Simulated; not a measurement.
# What SrSe4S (built on the sites of a database entry of SrSO4) distorts into, part 2 of 3

Aim: this structure of SrSe4S (built on the sites of a database entry of SrSO4) is to be tested for unstable modes, and one is followed downhill.

DFT PBE, scalar-relativistic, plane waves, norm-conserving pseudopotentials.

So far. Step 4 (The mode frozen in, largest atomic shift 0.6 Å): The run ends at a pressure of -3.09 GPa, with forces up to 0.57 eV/Å. Step 5 (Energy along the mode, all amplitudes (two of the runs …): The lowest of the steps tried is the last one, at 0.6 Å, 195 meV/atom below the parent; the bottom of the well need not coincide with a step.

The structure was built from a prototype and need not be the compound's stable phase.

## (6) Relaxation from the frozen mode

Starting from the lowest point found, all atoms and the cell are let go, so that strain and other modes of the same symmetry can join in.

File input.yaml:

```yaml
crystal:
  lattice:
    - [0.0, 4.7595965469, 4.7595965469]
    - [4.7595965469, 0.0, 4.7595965469]
    - [4.7595965469, 4.7595965469, 0.0]
  atoms:
    - { symbol: Sr, position: [0.5, 0.5, 0.5] }
    - { symbol: S, position: [0.0, 0.0, 0.0] }
    - { symbol: Se, position: [0.8628027836, 0.9519414458, 0.7736641215] }
    - { symbol: Se, position: [0.4115916491, 0.7736641215, 0.9519414458] }
    - { symbol: Se, position: [0.9519414458, 0.4115916491, 0.8628027836] }
    - { symbol: Se, position: [0.7736641215, 0.8628027836, 0.4115916491] }
kpoints:
  mp_grid: { grid: [8, 8, 8] }
hamiltonian:
  xc: pbe
  pseudopotentials: { kind: nc }
scf:
  occupations: { method: methfessel_paxton, width: 0.2 }
output:
  forces: true
  stress: true
  eigenvalues: true
relax:
  adjacent_minimum: "off"
  f_tol: 0.002
  max_steps: 120
  cell: { stress_tol: 0.03 }
```

On the command line:

```console
$ dft run input.yaml --threads 8 --pin off --max-ram 14336MiB --backend cpu --events-out ev --progress --plain --runs-dir out
```

Numbers of over 12 decimals in the logs are rounded to 6 here.

The program printed:

```text
[...]
Crystal: 6 atoms, lattice volume = 215.646 Å³
Basis set: ecut = 1170.089609 eV, 19603 PW (Γ), exchange–correlation on 160×160×160 points (8 copies of the dense FFT grid, shifted against one another)
Bands: 48, of which v1, the nominal top of the filled ones, is band 40 counted from 1 (39 counted from 0)
Symmetry: 4 space group operations
[...]
k-points: 78 of 512 (time reversal used)
[...]
SCF iter   1: F=—  HF=-14431.358019 eV  |F-HF|=—  |Δ(HF+E_count)|=         —  Δρ=4.01e-2  dr2=8.82e0  ethr=3.10e-3  ⟨swp⟩=9.2  Hψ=17863  notcnv=0
[...]
SCF iter  10: F=-14428.719500 eV  HF=-14428.719500 eV  |F-HF|=5.03e-8  |Δ(HF+E_count)|=   6.73e-7  S|Δr|=    0.00e0  Δρ=2.97e-6  dr2=2.46e-8  ethr=1.25e-10  ⟨swp⟩=18.7  Hψ=22577  notcnv=0
SCF 1 converged in 10 iterations: F = -14428.719500 eV  dr2 = 2.46e-8
relax step   1: F+E_penalty+E_count = -14428.71949983 eV  Δ(F+E_penalty+E_count) = +0.000e0 eV  max|allowed force component| = 4.412e-1 eV/Å  Δτ_max = 0.0000 Å  P = -3.093 GPa  Ω = 215.646 Å³  (10 SCF iters, dr2 threshold 1.00e-7 eV, accepted)
Crystal: 6 atoms, lattice volume = 198.134 Å³
Basis set: ecut = 1170.089609 eV, 17957 PW (Γ), exchange–correlation on 160×160×160 points (8 copies of the dense FFT grid, shifted against one another)
[...]
iter 1 solved again at ethr=4.77e-4 eV; its pass at ethr=3.10e-3 eV (dr2=3.82e-1 eV) is discarded
[...]
SCF iter   8: F=-14429.474301 eV  HF=-14429.474300 eV  |F-HF|=1.37e-7  |Δ(HF+E_count)|=   8.01e-7  S|Δr|=    0.00e0  Δρ=5.46e-6  dr2=8.27e-8  ethr=7.50e-10  ⟨swp⟩=12.0  Hψ=19310  notcnv=0
SCF 2 converged in 8 iterations: F = -14429.474301 eV  dr2 = 8.27e-8
relax step   2: F+E_penalty+E_count = -14429.47430053 eV  Δ(F+E_penalty+E_count) = -7.548e-1 eV  max|allowed force component| = 3.954e-1 eV/Å  Δτ_max = 0.1953 Å  P = -1.958 GPa  Ω = 198.134 Å³  energy of the carried Pulay correction = +6.440e-4 eV  (8 SCF iters, dr2 threshold 6.00e-7 eV, accepted)
Crystal: 6 atoms, lattice volume = 184.851 Å³
Basis set: ecut = 1170.089609 eV, 16821 PW (Γ), exchange–correlation on 160×160×160 points (8 copies of the dense FFT grid, shifted against one another)
[...]
SCF iter   7: F=-14429.929851 eV  HF=-14429.929850 eV  |F-HF|=8.54e-7  |Δ(HF+E_count)|=   5.57e-6  S|Δr|=    0.00e0  Δρ=1.19e-5  dr2=4.46e-7  ethr=7.50e-10  ⟨swp⟩=9.9  Hψ=21910  notcnv=0
SCF 3 converged in 7 iterations: F = -14429.929851 eV  dr2 = 4.46e-7
relax step   3: F+E_penalty+E_count = -14429.92985073 eV  Δ(F+E_penalty+E_count) = -4.556e-1 eV  max|allowed force component| = 2.884e-1 eV/Å  Δτ_max = 0.1487 Å  P = -0.659 GPa  Ω = 184.851 Å³  energy of the carried Pulay correction = +1.170e-3 eV  (7 SCF iters, dr2 threshold 6.00e-7 eV, accepted)
[...]
relax step   4: F+E_penalty+E_count = -14430.10770187 eV  Δ(F+E_penalty+E_count) = -1.779e-1 eV  max|allowed force component| = 1.529e-1 eV/Å  Δτ_max = 0.0965 Å  P = +0.854 GPa  Ω = 173.700 Å³  energy of the carried Pulay correction = +1.640e-3 eV  (7 SCF iters, dr2 threshold 6.00e-7 eV, accepted)
[...]
relax step   5: F+E_penalty+E_count = -14430.14506514 eV  Δ(F+E_penalty+E_count) = -3.736e-2 eV  max|allowed force component| = 1.878e-1 eV/Å  Δτ_max = 0.0333 Å  P = +0.831 GPa  Ω = 173.594 Å³  energy of the carried Pulay correction = +1.644e-3 eV  (6 SCF iters, dr2 threshold 6.00e-7 eV, accepted)
[...]
relax step   6: F+E_penalty+E_count = -14430.17804018 eV  Δ(F+E_penalty+E_count) = -3.298e-2 eV  max|allowed force component| = 1.418e-1 eV/Å  Δτ_max = 0.0334 Å  P = +0.478 GPa  Ω = 174.459 Å³  energy of the carried Pulay correction = +1.607e-3 eV  (6 SCF iters, dr2 threshold 6.00e-7 eV, accepted)
[...]
relax step   7: F+E_penalty+E_count = -14430.19728826 eV  Δ(F+E_penalty+E_count) = -1.925e-2 eV  max|allowed force component| = 5.863e-2 eV/Å  Δτ_max = 0.0680 Å  P = +0.390 GPa  Ω = 176.762 Å³  energy of the carried Pulay correction = +1.508e-3 eV  (7 SCF iters, dr2 threshold 6.00e-7 eV, accepted)
[...]
relax step   8: F+E_penalty+E_count = -14430.19785261 eV  Δ(F+E_penalty+E_count) = -5.643e-4 eV  max|allowed force component| = 4.141e-2 eV/Å  Δτ_max = 0.0209 Å  P = -0.393 GPa  Ω = 178.996 Å³  energy of the carried Pulay correction = +1.413e-3 eV  (6 SCF iters, dr2 threshold 4.34e-7 eV, accepted)
[...]
relax step   9: F+E_penalty+E_count = -14430.20033304 eV  Δ(F+E_penalty+E_count) = -2.480e-3 eV  max|allowed force component| = 1.216e-3 eV/Å  Δτ_max = 0.0066 Å  P = -0.006 GPa  Ω = 177.613 Å³  energy of the carried Pulay correction = +1.472e-3 eV  (5 SCF iters, dr2 threshold 4.75e-7 eV, accepted)
Basis set: ecut = 1170.089609 eV, 16085 PW (Γ), exchange–correlation on 160×144×144 points (8 copies of the dense FFT grid, shifted against one another)
[...]
SCF iter   1: F=—  HF=-14430.199450 eV  |F-HF|=—  |Δ(HF+E_count)|=         —  Δρ=7.15e-5  dr2=5.03e-7  ethr=8.40e-7  ⟨swp⟩=5.0  Hψ=31025  notcnv=0
eigensolver tolerance schedule: the retry pair's looser diagonalisation over-reported the residual by 1335.29 of it (diagonalisation noise at 0.57 of the residual, at the tolerance the schedule requests for it); recorded, not acted on — ethr = c·dr2/N_el stays at c = 1.0e-1
[...]
SCF iter   2: F=—  HF=-14430.199411 eV  |F-HF|=—  |Δ(HF+E_count)|=   3.90e-5  S|Δr|=    0.00e0  Δρ=3.65e-5  dr2=1.86e-7  ethr=6.28e-10  ⟨swp⟩=3.6  Hψ=8604  notcnv=0
[...]
SCF iter   7: F=-14430.199414 eV  HF=-14430.199414 eV  |F-HF|=2.91e-11  |Δ(HF+E_count)|=  1.98e-10  S|Δr|=    0.00e0  Δρ=4.83e-8  dr2=5.89e-12  ethr=1.00e-12  ⟨swp⟩=9.4  Hψ=21280  notcnv=0
SCF 10 converged in 7 iterations: F = -14430.199414 eV  dr2 = 5.89e-12
relax step  10: F+E_penalty+E_count = -14430.19941407 eV  Δ(F+E_penalty+E_count) = +9.190e-4 eV  max|allowed force component| = 1.320e-3 eV/Å  Δτ_max = 0.0000 Å  P = -0.006 GPa  Ω = 177.613 Å³  stress off target by 9.98e-3 GPa  SCF on the basis re-selected at this cell (its energy is not comparable with the rows above)  (7 SCF iters)
basis re-selected at this cell: Δ(F+E_penalty+E_count) = +9.190e-4 eV, ΔP = -0.000 GPa vs the last step (what re-selecting the basis moved, of the pressure what is left beyond the Pulay correction that the steps carried, after the strain that the cell walked since its last selection, with what the two solves' SCF thresholds leave and, on support functions, any second-order correction that the steps lacked; it is no measure of the basis error at this ecutwfc). The dense FFT grid was sized anew with the basis: this SCF ran on 80×72×72 points, the steps before it on 80×80×80, so part of this shift can come from that change (see relax.cell in the input reference). [rest of the remark cut]
SCF converged after 7 iterations
[...]
Free energy (F): -14430.199414 eV
[...]
Internal energy: -14430.199418 eV  (E = F + TS)
E sigma→0 (E₀):  -14430.199415 eV
Entropy (-TS):   0.000004 eV (0.001 meV/atom)
Fermi energy:    6.618640 eV
[...]
--- Forces (eV/Å), atoms counted from 1 ---
  atom   1  Sr    -0.00000000    -0.00000000     0.00000000
  atom   2  S      0.00000000     0.00000000    -0.00000000
  atom   3  Se     0.00067878    -0.00118213    -0.00131997
  atom   4  Se     0.00067878     0.00118213     0.00131997
  atom   5  Se    -0.00067878    -0.00131997     0.00118213
  atom   6  Se    -0.00067878     0.00131997    -0.00118213
  max |Σ_I F_I| component: 1.87e-16 eV/Å
--- Stress (GPa, compression-positive) ---
       -0.009977      -0.000000       0.000000
       -0.000000      -0.003808       0.000000
        0.000000      -0.000000      -0.003808
  P = ⅓ Tr σ = -0.0059 GPa (-0.059 kbar)
--- Band table (eV; the first three rows and the last of 78) ---
  k-point 0: bands = [... 36 lower, 4.9570, 5.1181, 5.9572, 5.9572, 7.5168, 8.5625, 8.5625, 8.6558, ... 4 higher]
  k-point 1: bands = [... 36 lower, 4.9622, 5.1655, 5.8105, 5.8750, 7.6448, 8.4636, 8.5468, 8.7593, ... 4 higher]
  k-point 2: bands = [... 36 lower, 4.9431, 5.1763, 5.5792, 5.8087, 7.7007, 8.4274, 8.6244, 8.8595, ... 4 higher]
  k-point 77: bands = [... 36 lower, 5.0029, 5.2735, 5.4816, 5.6847, 7.1805, 8.4160, 8.4894, 8.9577, ... 4 higher]
--- Relaxed structure (9 steps of the walk, 9 accepted, 1 SCFs on fresh bases) ---
  F+E_penalty+E_count = -14430.19941407 eV   max|allowed force component| = 1.320e-3 eV/Å   (the final SCF, on the basis selected at the relaxed cell)
  cell:  # Å, volume = 177.6129 Å³
    - [0, 4.801784, 4.801784]
    - [3.851583, 0, 4.801784]
    - [3.851583, 4.801784, 0]
  atoms:
    - { symbol: Sr, position: [0.5, 0.500000, 0.5] }
    - { symbol: S, position: [-3.872478843665483e-19, -2.353859689286921e-19, 3.113169266476233e-19] }
    - { symbol: Se, position: [0.905266, 0.950292, 0.704166] }
    - { symbol: Se, position: [0.440276, 0.704166, 0.950292] }
    - { symbol: Se, position: [0.950292, 0.440276, 0.905266] }
    - { symbol: Se, position: [0.704166, 0.905266, 0.440276] }
```

The job ended after 1.9 min (8 threads of AMD EPYC 9R45 (Zen 5), shared host; peak memory 3.4 GiB).

The steps of the relaxation:

| step | energy less that of the first step (eV) | largest force component (eV/Å) | pressure (GPa) | volume (Å³) |
| --- | --- | --- | --- | --- |
| 1 | 0.0000 | 0.4412 | -3.09 | 215.65 |
| 2 | -0.7548 | 0.3954 | -1.96 | 198.13 |
| 3 | -1.2104 | 0.2884 | -0.66 | 184.85 |
| 4 | -1.3882 | 0.1529 | 0.85 | 173.70 |
| 5 | -1.4256 | 0.1878 | 0.83 | 173.59 |
| 6 | -1.4585 | 0.1418 | 0.48 | 174.46 |
| 7 | -1.4778 | 0.0586 | 0.39 | 176.76 |
| 8 | -1.4784 | 0.0414 | -0.39 | 179.00 |
| 9 | -1.4808 | 0.0012 | -0.01 | 177.61 |
| 10* | -1.4799 | 0.0013 | -0.01 | 177.61 |

Relaxation steps marked * repeat the geometry before them on a plane-wave basis chosen anew for their cell, so energy and pressure can jump there.

The run keeps the 4 symmetry operations that it works with, so distortions that break them were not tested.

| cell as run | before | after | change |
| --- | --- | --- | --- |
| a (Å) | 6.731 | 6.791 | +0.9 % |
| b (Å) | 6.731 | 6.156 | -8.5 % |
| c (Å) | 6.731 | 6.156 | -8.5 % |
| α (°) | 60.00 | 66.95 | +11.6 % |
| β (°) | 60.00 | 56.52 | -5.8 % |
| γ (°) | 60.00 | 56.52 | -5.8 % |
| volume (Å³/atom) | 35.94 | 29.60 | -17.6 % |

The atoms that moved most (Å, as changes of fractional coordinates times the final cell):

| atom | dx | dy | dz | length |
| --- | --- | --- | --- | --- |
| Se3 | -0.274 | -0.130 | 0.196 | 0.361 |
| Se5 | 0.274 | 0.196 | 0.130 | 0.361 |
| Se4 | -0.274 | 0.130 | -0.196 | 0.361 |
| Se6 | 0.274 | -0.196 | -0.130 | 0.361 |

Final coordinates:

```cif
data_structure
_symmetry_space_group_name_H-M 'P 1'
_symmetry_Int_Tables_number 1
_cell_length_a 6.7907
_cell_length_b 6.1556
_cell_length_c 6.1556
_cell_angle_alpha 66.952
_cell_angle_beta 56.524
_cell_angle_gamma 56.524
_cell_volume 177.61
loop_
_atom_site_label
_atom_site_type_symbol
_atom_site_fract_x
_atom_site_fract_y
_atom_site_fract_z
_atom_site_occupancy
Sr1 Sr 0.50000 0.50000 0.50000 1
S2 S 0.00000 0.00000 0.00000 1
Se3 Se 0.90527 0.95029 0.70417 1
Se4 Se 0.44028 0.70417 0.95029 1
Se5 Se 0.95029 0.44028 0.90527 1
Se6 Se 0.70417 0.90527 0.44028 1
```

Numbers from this step:

- pressure: -0.005864 GPa
- volume per atom: 29.60 Å³
- gap on the k-mesh: 1.165 eV

The distorted start has space group I-4; the relaxation ends in I-4.

## (7) The new phase in its own primitive cell

The relaxed structure is symmetrised, reduced to its primitive cell and relaxed tightly, as its phonons need.

File input.yaml:

```yaml
crystal:
  lattice:
    - [-3.3953741381, 3.3953741381, 3.8515831918]
    - [3.3953741381, -3.3953741381, 3.8515831918]
    - [3.3953741381, 3.3953741381, -3.8515831918]
  atoms:
    - { symbol: Sr, position: [0.5, 0.5, 0.0] }
    - { symbol: S, position: [0.0, 0.0, 0.0] }
    - { symbol: Se, position: [0.7041663237, 0.0947344191, 0.1444419331] }
    - { symbol: Se, position: [0.950292486, 0.5597243905, 0.8555580669] }
    - { symbol: Se, position: [0.9052655809, 0.049707514, 0.6094319046] }
    - { symbol: Se, position: [0.4402756095, 0.2958336763, 0.3905680954] }
kpoints:
  mp_grid: { grid: [6, 6, 6] }
hamiltonian:
  xc: pbe
  pseudopotentials: { kind: nc }
scf:
  occupations: { method: fixed }
output:
  forces: true
  stress: true
  eigenvalues: true
relax:
  adjacent_minimum: "off"
  f_tol: 0.001
  max_steps: 60
  cell: { stress_tol: 0.01 }
```

The program printed:

```text
[...]
Crystal: 6 atoms, lattice volume = 177.613 Å³
Basis set: ecut = 1170.089609 eV, 16085 PW (Γ), exchange–correlation on 144×144×144 points (8 copies of the dense FFT grid, shifted against one another)
Bands: 48, of which v1, the nominal top of the filled ones, is band 40 counted from 1 (39 counted from 0)
Symmetry: 4 space group operations
[...]
- [-3.395397, 3.395397, 3.850698]
    - [3.395397, -3.395397, 3.850698]
    - [3.395397, 3.395397, -3.850698]
  atoms:
    - { symbol: Sr, position: [0.500000, 0.500000, 0] }
    - { symbol: S, position: [1.9268840819704113e-18, 3.323302345887762e-18, 0] }
    - { symbol: Se, position: [0.704193, 0.094825, 0.144509] }
    - { symbol: Se, position: [0.950316, 0.559685, 0.855491] }
    - { symbol: Se, position: [0.905175, 0.049684, 0.609368] }
    - { symbol: Se, position: [0.440315, 0.295807, 0.390632] }
[key lines of the parts left out:]
SCF converged after 10 iterations
Free energy (F): -14430.199391 eV
Fermi energy:    6.018458 eV
P = ⅓ Tr σ = 0.0014 GPa (0.014 kbar)
```

Wall time 19 s (8 threads); peak memory 2.2 GiB.

Little changed from the start: no atom moved by 0.005 Å and no cell edge by 0.1 %.

Numbers from this step:

- pressure: 0.001378 GPa
- gap on the k-mesh: 1.222 eV
- direct gap on mesh: 1.526 eV

The largest force component left is 0.64 meV/Å and the pressure is 0.001 GPa, within the tolerances set. The cell now holds 29.60 Å³/atom.

(Part 2 of 3 ends here.)

[Logs are printed without paths, hosts, clocks, repeated set-up lines and the standing remarks that a program may print on its own settings, such as how far it seeks lower states.]

[Hosts, paths, dates, database ids (printed as entryN), source tags and the programs' standing remarks are cut or masked in the printed files.]
